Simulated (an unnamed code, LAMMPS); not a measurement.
# How settings change the result for glassy Na2MgSi3O8 (112 atoms), part 2 of 3

One fixed geometry of glassy Na2MgSi3O8 (112 atoms) is solved on a ladder of settings. A setting counts as converged where the r.m.s. difference of forces stays under 1 % of the r.m.s. force.

unnamed code; Kohn-Sham DFT, PBE, PAW (set soft_2), plane waves.

The cell: 8 Mg, 16 Na, 64 O and 24 Si. The quench rate of 10 K/ps is orders of magnitude faster than experiment. The starting topology of bonds comes from the classical model. Only the Γ point is sampled in the main run, in a cell whose shortest periodic width is 11 Å.

So far. Step 4 (K-mesh 2×2×2): Forces differ from the reference by 2.4 meV/Å r.m.s., 0.17 % of their size, well within a tolerance of 1 %; the energy by -0.59 meV/atom. It took 3 min and 9 cycles; the reference's time can't be set against it, since the two runs asked for unlike analyses.

### 5. Accuracy high

The program's preset is set to high. The cutoff stays at 420 eV, so this doesn't test the plane-wave basis.

File input.yaml:

```yaml
crystal:
  lattice:
    - [11.31113, 0.0, 0.0]
    - [0.0, 11.31113, 0.0]
    - [0.0, 0.0, 11.31113]
  atoms:
    [... the 112 atom lines of step 3 ...]
kpoints:
  mp_grid: { grid: [1, 1, 1] }
hamiltonian:
  xc: pbe
scf:
  occupations: { method: fixed }
output:
  forces: true
  stress: true
  populations: true
  dos:
    method: { smearing: { sigma: 0.15 } }
    de: 0.1
    projected: { site_lists: { Mg: [Mg], Na: [Na], O: [O], Si: [Si] } }
  eigenvalues: true
accuracy: high
```

Run with:

```
> dft run input.yaml --threads 8 --pin off --max-ram 15872MiB --backend cpu --events-out ev --progress --plain --runs-dir out
```

Numbers of over 12 decimals in the logs are rounded to 6 here.

Output:

```text
[...]
Crystal: 112 atoms, lattice volume = 1447.165 Å³
Basis set: ecut = 420 eV, 28353 PW (Γ), exchange–correlation on 180×180×180 points (8 copies of the dense FFT grid, shifted against one another)
Bands: 464, of which v1, the nominal top of the filled ones, is band 352 counted from 1 (351 counted from 0)
Symmetry: 1 space group operations
[...]
k-points: 1
[...]
SCF iter   1: F=—  HF=-90859.531519 eV  |F-HF|=—  |Δ(HF+E_count)|=         —  Δρ=2.23e-3  dr2=1.13e-1  ethr=1.77e-3  ⟨swp⟩=5.0  Hψ=1586  notcnv=0  defer=110
[...]
SCF iter  11: F=—  HF=-90859.508218 eV  |F-HF|=—  |Δ(HF+E_count)|=   6.94e-9  Δρ=3.71e-7  dr2=1.84e-9  ethr=2.71e-12  ⟨swp⟩=2.0  Hψ=575  notcnv=0
SCF iter  12: F=-90859.508218 eV  HF=-90859.508218 eV  |F-HF|=2.91e-10  |Δ(HF+E_count)|=   1.96e-9  Δρ=1.60e-7  dr2=3.45e-10  ethr=1.00e-12  ⟨swp⟩=4.0  Hψ=1365  notcnv=0
SCF 1 converged in 12 iterations: F = -90859.508218 eV  dr2 = 3.45e-10
[...]
SCF converged after 12 iterations
Free energy (F): -90859.508218 eV
[...]
Internal energy: -90859.508218 eV  (E = F + TS)
E sigma→0 (E₀):  -90859.508218 eV
Fermi energy:    4.602780 eV
[...]
Σ components = -90859.508218   (vs F -90859.508218, Δ=0.00e0)
--- Forces (eV/Å), atoms counted from 1 ---
  atom   1  Mg     0.20607114     0.48476333    -0.46039119
  atom   2  Mg     0.34891900     0.26240054    -0.16422125
  atom   3  Mg     0.66597220     1.00919001     0.04765683
  atom   4  Mg    -0.23719430     0.67868775    -0.73437135
[...]
atom 112  Si     0.27180663    -0.62459118     1.38016792
  max |Σ_I F_I| component: 1.21e-5 eV/Å
--- Stress (GPa, compression-positive) ---
        7.272967      -1.027910      -0.696757
       -1.027910       2.562705      -0.757004
       -0.696758      -0.757004       5.989001
  P = ⅓ Tr σ = 5.2749 GPa (52.749 kbar)
--- Band table (eV) ---
[...]
--- Löwdin populations: 112 sites ---
  site symbol       q [e]
     0     Mg      8.3596
     1     Mg      8.3925
     2     Mg      8.3885
[...]
111     Si      2.3077
  spilling = 0.009928 (of n_electrons = 704.000000)
```

It took 19 s on 8 threads of Arm Neoverse V2, shared host; peak memory 2.3 GiB.

Forces differ from the reference by 0.015 meV/Å r.m.s., 0.0011 % of their size, well within a tolerance of 1 %.

### 6. Norm-conserving potentials (1240 eV)

Another set of potentials is tried, to see how much of the result hangs on them. Both sets freeze the same number of core electrons. Besides, the cutoff goes from 420 to 1240 eV.

This step: Kohn-Sham DFT, PBE, norm-conserving pseudopotentials, plane waves (unnamed code).

Changes to input.yaml since step 5:

```diff
@@ -11,2 +11,3 @@
   xc: pbe
+  pseudopotentials: { kind: nc }
 scf:
@@ -18,3 +19,3 @@
   dos:
-    method: { smearing: { sigma: 0.15 } }
+    method: { smearing: { sigma: 0.08 } }
     de: 0.1
@@ -22,2 +23 @@
   eigenvalues: true
-accuracy: high
```

Output:

```text
[...]
Crystal: 112 atoms, lattice volume = 1447.165 Å³
Basis set: ecut = 1240 eV, 143665 PW (Γ), exchange–correlation on 270×270×270 points (8 copies of the dense FFT grid, shifted against one another)
Bands: 464, of which v1, the nominal top of the filled ones, is band 352 counted from 1 (351 counted from 0)
Symmetry: 1 space group operations
[...]
k-points: 1
[...]
SCF iter   1: F=—  HF=-65479.370844 eV  |F-HF|=—  |Δ(HF+E_count)|=         —  Δρ=1.14e-1  dr2=1.64e2  ethr=3.10e-3  ⟨swp⟩=5.0  Hψ=1699  notcnv=0  defer=109
[...]
SCF iter  12: F=—  HF=-65417.915072 eV  |F-HF|=—  |Δ(HF+E_count)|=   2.67e-6  Δρ=5.49e-6  dr2=3.84e-7  ethr=2.44e-10  ⟨swp⟩=2.0  Hψ=658  notcnv=0  defer=110
SCF iter  13: F=-65417.915072 eV  HF=-65417.915072 eV  |F-HF|=1.40e-8  |Δ(HF+E_count)|=   2.77e-7  Δρ=2.19e-6  dr2=5.29e-8  ethr=1.42e-11  ⟨swp⟩=19.0  Hψ=3419  notcnv=0
SCF 1 converged in 13 iterations: F = -65417.915072 eV  dr2 = 5.29e-8
SCF converged after 13 iterations
Free energy (F): -65417.915072 eV
[...]
Internal energy: -65417.915072 eV  (E = F + TS)
E sigma→0 (E₀):  -65417.915072 eV
Fermi energy:    4.558835 eV
[...]
Σ components = -65417.915072   (vs F -65417.915072, Δ=0.00e0)
--- Forces (eV/Å), atoms counted from 1 ---
  atom   1  Mg     0.20691895     0.48944061    -0.44969955
  atom   2  Mg     0.34981354     0.26703405    -0.17117367
  atom   3  Mg     0.65217830     1.00799393     0.05018352
  atom   4  Mg    -0.23263448     0.67805102    -0.73535503
[...]
atom 112  Si     0.26417474    -0.63311713     1.40099462
  max |Σ_I F_I| component: 1.97e-3 eV/Å
--- Stress (GPa, compression-positive) ---
        7.319738      -1.039207      -0.698928
       -1.039207       2.620496      -0.766722
       -0.698928      -0.766722       6.073394
  P = ⅓ Tr σ = 5.3379 GPa (53.379 kbar)
--- Band table (eV) ---
[...]
--- Löwdin populations: 112 sites ---
  site symbol       q [e]
     0     Mg      8.3629
     1     Mg      8.3946
     2     Mg      8.3903
[...]
111     Si      2.2665
  spilling = 0.009590 (of n_electrons = 704.000000)
```

Run time: 72 s. Hardware: 8 threads; peak memory 7.8 GiB; 9.2 min of CPU time.

Forces differ from the reference by 12 meV/Å r.m.s., 0.87 % of their size; the pressure by +0.063 GPa and the gap by +0.0055 eV. It took 72 s and 13 cycles; the reference's time can't be set against it, since the two runs asked for unlike analyses.

### 7. Functional r2SCAN (500 eV)

The meta-GGA r2SCAN uses the kinetic energy density as well as the density and its gradient. Besides, the cutoff goes from 420 to 500 eV.

This step: Kohn-Sham DFT, r2SCAN, PAW (set soft_2), plane waves (unnamed code).

Changes to input.yaml since step 6:

```diff
@@ -10,4 +10,3 @@
 hamiltonian:
-  xc: pbe
-  pseudopotentials: { kind: nc }
+  xc: r2scan
 scf:
@@ -19,3 +18,3 @@
   dos:
-    method: { smearing: { sigma: 0.08 } }
+    method: { smearing: { sigma: 0.15 } }
     de: 0.1
```

Output:

```text
[...]
Crystal: 112 atoms, lattice volume = 1447.165 Å³
Basis set: ecut = 500 eV, 36785 PW (Γ), exchange–correlation on 360×360×360 points (64 copies of the dense FFT grid, shifted against one another)
Bands: 464, of which v1, the nominal top of the filled ones, is band 352 counted from 1 (351 counted from 0)
Symmetry: 1 space group operations
[...]
k-points: 1
[...]
SCF iter   1: F=—  HF=-91082.054117 eV  |F-HF|=—  |Δ(HF+E_count)|=         —  Δρ=8.58e-3  dr2=9.73e-1  dr2_τ=7.56e0  ethr=1.77e-3  ⟨swp⟩=5.0  Hψ=1586  notcnv=0  defer=110
[...]
SCF iter   8: F=—  HF=-91084.729306 eV  |F-HF|=—  |Δ(HF+E_count)|=   1.43e-6  Δρ=8.53e-6  dr2=9.62e-7  dr2_τ=1.23e-7  ethr=7.36e-10  ⟨swp⟩=2.0  Hψ=609  notcnv=0  defer=109
SCF iter   9: F=-91084.729306 eV  HF=-91084.729306 eV  |F-HF|=2.63e-8  |Δ(HF+E_count)|=   1.82e-7  Δρ=2.16e-6  dr2=6.33e-8  dr2_τ=7.33e-9  ethr=1.42e-11  ⟨swp⟩=15.0  Hψ=3057  notcnv=0
SCF 1 converged in 9 iterations: F = -91084.729306 eV  dr2 = 6.33e-8
[...]
SCF converged after 9 iterations
Free energy (F): -91084.729306 eV
[...]
Internal energy: -91084.729306 eV  (E = F + TS)
E sigma→0 (E₀):  -91084.729306 eV
Fermi energy:    4.219902 eV
[...]
Σ components = -91084.729306   (vs F -91084.729306, Δ=0.00e0)
--- Forces (eV/Å), atoms counted from 1 ---
  atom   1  Mg     0.23586661     0.51228461    -0.50082392
  atom   2  Mg     0.33795702     0.21802021    -0.14683096
  atom   3  Mg     0.76024408     0.97497777     0.03888628
  atom   4  Mg    -0.27437227     0.67551837    -0.70305373
[...]
atom 112  Si     0.28669617    -0.65892924     1.38534795
  max |Σ_I F_I| component: 2.49e-4 eV/Å
--- Stress (GPa, compression-positive) ---
        2.963660      -1.065673      -0.807248
       -1.065674      -2.014368      -0.676173
       -0.807244      -0.676173       1.555678
  P = ⅓ Tr σ = 0.8350 GPa (8.350 kbar)
--- Band table (eV) ---
[...]
--- Löwdin populations: 112 sites ---
  site symbol       q [e]
     0     Mg      8.3393
     1     Mg      8.3704
     2     Mg      8.3651
[...]
111     Si      2.2398
  spilling = 0.009912 (of n_electrons = 704.000000)
```

Run time: 36 s. Hardware: 8 threads; peak memory 4.6 GiB.

Forces differ from the reference by 136 meV/Å r.m.s., 9.7 % of their size; the pressure by -4.4 GPa and the gap by +0.56 eV. It took 36 s and 9 cycles; the reference's time can't be set against it, since the two runs asked for unlike analyses.

### 8. Functional RPBE

This functional strengthens the gradient correction of exchange, which tends to weaken binding against PBE.

This step: Kohn-Sham DFT, RPBE, PAW (set soft_2), plane waves (unnamed code).

Changes to input.yaml since step 7:

```diff
@@ -10,3 +10,3 @@
 hamiltonian:
-  xc: r2scan
+  xc: rpbe
 scf:
@@ -18,3 +18,3 @@
   dos:
-    method: { smearing: { sigma: 0.15 } }
+    method: { smearing: { sigma: 0.1 } }
     de: 0.1
```

Output:

```text
[...]
Crystal: 112 atoms, lattice volume = 1447.165 Å³
Basis set: ecut = 420 eV, 28353 PW (Γ), exchange–correlation on 160×160×160 points (8 copies of the dense FFT grid, shifted against one another)
Bands: 464, of which v1, the nominal top of the filled ones, is band 352 counted from 1 (351 counted from 0)
Symmetry: 1 space group operations
[...]
k-points: 1
[...]
SCF iter   1: F=—  HF=-91109.643804 eV  |F-HF|=—  |Δ(HF+E_count)|=         —  Δρ=4.91e-3  dr2=4.03e-1  ethr=1.77e-3  ⟨swp⟩=5.0  Hψ=1586  notcnv=0  defer=110
[...]
SCF iter   9: F=—  HF=-91109.566398 eV  |F-HF|=—  |Δ(HF+E_count)|=   2.81e-6  Δρ=4.17e-6  dr2=2.23e-7  ethr=1.53e-10  ⟨swp⟩=2.0  Hψ=656  notcnv=0  defer=110
SCF iter  10: F=-91109.566398 eV  HF=-91109.566398 eV  |F-HF|=2.19e-8  |Δ(HF+E_count)|=   1.37e-7  Δρ=2.09e-6  dr2=5.57e-8  ethr=1.42e-11  ⟨swp⟩=16.0  Hψ=2954  notcnv=0
SCF 1 converged in 10 iterations: F = -91109.566398 eV  dr2 = 5.57e-8
[...]
SCF converged after 10 iterations
Free energy (F): -91109.566398 eV
[...]
Internal energy: -91109.566398 eV  (E = F + TS)
E sigma→0 (E₀):  -91109.566398 eV
Fermi energy:    4.804977 eV
[...]
Σ components = -91109.566398   (vs F -91109.566398, Δ=0.00e0)
--- Forces (eV/Å), atoms counted from 1 ---
  atom   1  Mg     0.19451173     0.48367751    -0.42904124
  atom   2  Mg     0.36955703     0.28642826    -0.20996939
  atom   3  Mg     0.61756649     1.07233873     0.06353407
  atom   4  Mg    -0.22011034     0.71931732    -0.75588301
[...]
atom 112  Si     0.29756919    -0.62893045     1.38594026
  max |Σ_I F_I| component: 1.76e-4 eV/Å
--- Stress (GPa, compression-positive) ---
       10.532759      -1.028886      -0.678098
       -1.028886       5.741374      -0.789899
       -0.678099      -0.789899       9.214260
  P = ⅓ Tr σ = 8.4961 GPa (84.961 kbar)
--- Band table (eV) ---
[...]
--- Löwdin populations: 112 sites ---
  site symbol       q [e]
     0     Mg      8.3490
     1     Mg      8.3833
     2     Mg      8.3780
[...]
111     Si      2.2899
  spilling = 0.009821 (of n_electrons = 704.000000)
```

It took 16 s on 8 threads; peak memory 2.1 GiB.

Forces differ from the reference by 59 meV/Å r.m.s., 4.2 % of their size; the pressure by +3.2 GPa and the gap by +0.17 eV.

### 9. Dispersion D3(BJ)+ATM

Semilocal functionals miss long-range dispersion, so a term for it is added. Such a term doesn't depend on the density, so the levels stay.

This step: Kohn-Sham DFT, PBE+D3(BJ) with three-body term, PAW (set soft_2), plane waves (unnamed code).

input.yaml, the sections that differ from step 8:

```yaml
hamiltonian:
  xc: pbe
  dispersion: d3bjatm
output:
  forces: true
  stress: true
  populations: intrinsic
  dos:
    method: { smearing: { sigma: 0.15 } }
    de: 0.1
    projected: { site_lists: { Mg: [Mg], Na: [Na], O: [O], Si: [Si] } }
  eigenvalues: true
# crystal, kpoints, scf: as in step 8
```

Output:

```text
[...]
Crystal: 112 atoms, lattice volume = 1447.165 Å³
Basis set: ecut = 420 eV, 28353 PW (Γ), exchange–correlation on 160×160×160 points (8 copies of the dense FFT grid, shifted against one another)
Bands: 464, of which v1, the nominal top of the filled ones, is band 352 counted from 1 (351 counted from 0)
Symmetry: 1 space group operations
[...]
k-points: 1
[...]
SCF iter   1: F=—  HF=-90877.372608 eV  |F-HF|=—  |Δ(HF+E_count)|=         —  Δρ=2.23e-3  dr2=1.13e-1  ethr=1.77e-3  ⟨swp⟩=5.0  Hψ=1586  notcnv=0  defer=110
[...]
SCF iter   8: F=—  HF=-90877.348665 eV  |F-HF|=—  |Δ(HF+E_count)|=   1.95e-6  Δρ=8.55e-6  dr2=8.74e-7  ethr=4.22e-10  ⟨swp⟩=2.0  Hψ=576  notcnv=0  defer=109
SCF iter   9: F=-90877.348665 eV  HF=-90877.348665 eV  |F-HF|=3.38e-8  |Δ(HF+E_count)|=   1.88e-7  Δρ=2.45e-6  dr2=8.05e-8  ethr=1.42e-11  ⟨swp⟩=15.0  Hψ=2918  notcnv=0
SCF 1 converged in 9 iterations: F = -90877.348665 eV  dr2 = 8.05e-8
[...]
SCF converged after 9 iterations
Free energy (F): -90877.348665 eV
[...]
Internal energy: -90877.348665 eV  (E = F + TS)
E sigma→0 (E₀):  -90877.348665 eV
Fermi energy:    4.602799 eV
[...]
Σ components = -90877.348665   (vs F -90877.348665, Δ=0.00e0)
--- Forces (eV/Å), atoms counted from 1 ---
  atom   1  Mg     0.19789581     0.47272744    -0.46548714
  atom   2  Mg     0.35811939     0.26701761    -0.15815895
  atom   3  Mg     0.65944918     1.01812881     0.05845848
  atom   4  Mg    -0.23465635     0.69256067    -0.73733855
[...]
atom 112  Si     0.27155820    -0.62208336     1.37441751
  max |Σ_I F_I| component: 1.84e-4 eV/Å
--- Stress (GPa, compression-positive) ---
        5.333583      -1.022597      -0.697518
       -1.022597       0.622366      -0.763352
       -0.697518      -0.763352       4.032448
  P = ⅓ Tr σ = 3.3295 GPa (33.295 kbar)
--- Band table (eV) ---
[...]
--- intrinsic populations: 112 sites ---
  site symbol       q [e]
     0     Mg      8.3617
     1     Mg      8.3956
     2     Mg      8.3911
[...]
111     Si      2.3239
  spilling = -0.000000 (of n_electrons = 704.000000)
```

Wall time 16 s (8 threads); peak memory 2.1 GiB; 2 min of CPU time.

Forces differ from the reference by 5.6 meV/Å r.m.s., 0.4 % of their size; the pressure by -1.9 GPa.

### 10. With scf.eigensolver.kind = "davidson"

Changed here: scf.eigensolver.kind = "davidson".

This step: Kohn-Sham DFT, PBE, PAW (set soft_2), plane waves (unnamed code).

Changes to input.yaml since step 9:

```diff
@@ -8,8 +8,8 @@
 kpoints:
-  mp_grid: { grid: [1, 1, 1] }
+  mp_grid: { grid: [1, 1, 1], shift: [0.0, 0.0, 0.0] }
 hamiltonian:
   xc: pbe
-  dispersion: d3bjatm
 scf:
   occupations: { method: fixed }
+  eigensolver: { kind: davidson }
 output:
```

Output:

```text
[...]
davidson cushion auto → on  (no smearing: the cushion is to keep the highest requested band from converging to the state above it; pin scf.eigensolver.cushion to override)
Crystal: 112 atoms, lattice volume = 1447.165 Å³
Basis set: ecut = 420 eV, 28353 PW (Γ), exchange–correlation on 160×160×160 points (8 copies of the dense FFT grid, shifted against one another)
Bands: 464, of which v1, the nominal top of the filled ones, is band 352 counted from 1 (351 counted from 0)
Symmetry: 1 space group operations
[...]
k-points: 1
[...]
SCF iter   1: F=—  HF=-90859.500545 eV  |F-HF|=—  |Δ(HF+E_count)|=         —  Δρ=2.18e-3  dr2=1.11e-1  ethr=1.77e-3  ⟨swp⟩=10.0  Hψ=2415  notcnv=0
[...]
SCF iter   8: F=—  HF=-90859.508218 eV  |F-HF|=—  |Δ(HF+E_count)|=   1.83e-6  Δρ=7.02e-6  dr2=6.49e-7  ethr=4.23e-10  ⟨swp⟩=4.0  Hψ=1338  notcnv=0
SCF iter   9: F=-90859.508219 eV  HF=-90859.508219 eV  |F-HF|=2.45e-8  |Δ(HF+E_count)|=   3.96e-7  Δρ=2.20e-6  dr2=6.44e-8  ethr=9.22e-11  ⟨swp⟩=4.0  Hψ=1396  notcnv=0
SCF 1 converged in 9 iterations: F = -90859.508219 eV  dr2 = 6.44e-8
  Residual-converged pass: ⟨swp⟩=3.0  Hψ=933  notcnv=0  max |occ|·‖R‖ = 6.4e-6 eV (tolerance 6.7e-6 eV)  dr2=6.52e-8  dr2_onsite=3.42e-9  max |Δocc| = 0.0e0
[...]
SCF converged after 9 iterations
Free energy (F): -90859.508219 eV
[...]
Internal energy: -90859.508219 eV  (E = F + TS)
E sigma→0 (E₀):  -90859.508219 eV
Fermi energy:    4.602798 eV
[...]
Σ components = -90859.508219   (vs F -90859.508219, Δ=0.00e0)
--- Forces (eV/Å), atoms counted from 1 ---
  atom   1  Mg     0.20604651     0.48477692    -0.46040172
  atom   2  Mg     0.34890929     0.26239705    -0.16422815
  atom   3  Mg     0.66598991     1.00913421     0.04762169
  atom   4  Mg    -0.23718322     0.67872232    -0.73431849
[...]
atom 112  Si     0.27178830    -0.62459367     1.38017674
  max |Σ_I F_I| component: 1.55e-4 eV/Å
--- Stress (GPa, compression-positive) ---
        7.273010      -1.027904      -0.696749
       -1.027904       2.562780      -0.757021
       -0.696749      -0.757021       5.989058
  P = ⅓ Tr σ = 5.2749 GPa (52.749 kbar)
--- Band table (eV) ---
[...]
--- intrinsic populations: 112 sites ---
  site symbol       q [e]
     0     Mg      8.3617
     1     Mg      8.3956
     2     Mg      8.3911
[...]
111     Si      2.3239
  spilling = -0.000000 (of n_electrons = 704.000000)
```

Wall time 31 s (8 threads); peak memory 2.3 GiB; 3.9 min of CPU time.

Forces differ from the reference by 0.011 meV/Å r.m.s., 8.0e-4 % of their size, well within a tolerance of 1 %. It took 31 s and 9 cycles; the reference's time can't be set against it, since the two runs asked for unlike analyses.

### 11. What each setting buys

Each row is set against the plane-wave reference (Kohn-Sham DFT, PBE, PAW (set soft_2), plane waves; r.m.s. force component 1.41 eV/Å). Energies are set beside the reference only for runs with its functional, potentials and electron count. Times are for 8 threads of Arm Neoverse V2, shared host. The reference's time includes grids, which some other runs skip.

| run | Δ force, r.m.s. (meV/Å) | share of r.m.s. force (%) | Δ energy (meV/atom) | Δ pressure (GPa) | Δ gap (eV) | cycles | time | host memory (GiB) |
| --- | --- | --- | --- | --- | --- | --- | --- | --- |
| reference | - | - | - | - | - | 9 | 17 s | 2.1 |
| k-mesh 2×2×2 | 2.41 | 0.171 | -0.588 | 0.0045 | 0.0027 | 9 | 3 min | 12 |
| accuracy high | 0.015 | 0.0011 | 0 | 0 | 1.0e-4 | 12 | 19 s | 2.3 |
| norm-conserving potentials (1240 eV) | 12.3 | 0.875 | - | 0.063 | 0.0055 | 13 | 72 s | 7.8 |
| functional r2SCAN (500 eV) | 136 | 9.67 | - | -4.44 | 0.559 | 9 | 36 s | 4.6 |
| functional RPBE | 58.8 | 4.18 | - | 3.22 | 0.169 | 10 | 16 s | 2.1 |
| dispersion D3(BJ)+ATM | 5.63 | 0.4 | - | -1.95 | 0 | 9 | 16 s | 2.1 |
| scf.eigensolver.kind = "davidson" | 0.011 | 8.0e-4 | 0 | 1.0e-4 | 0 | 9 | 31 s | 2.3 |

[end of part 2 of 3]

[Logs are printed without paths, hosts, clocks, repeated set-up lines and the standing remarks that a program may print on its own settings, such as how far it seeks lower states.]

[Hosts, paths, dates, database ids (printed as entryN), source tags and the programs' standing remarks are cut or masked in the printed files.]
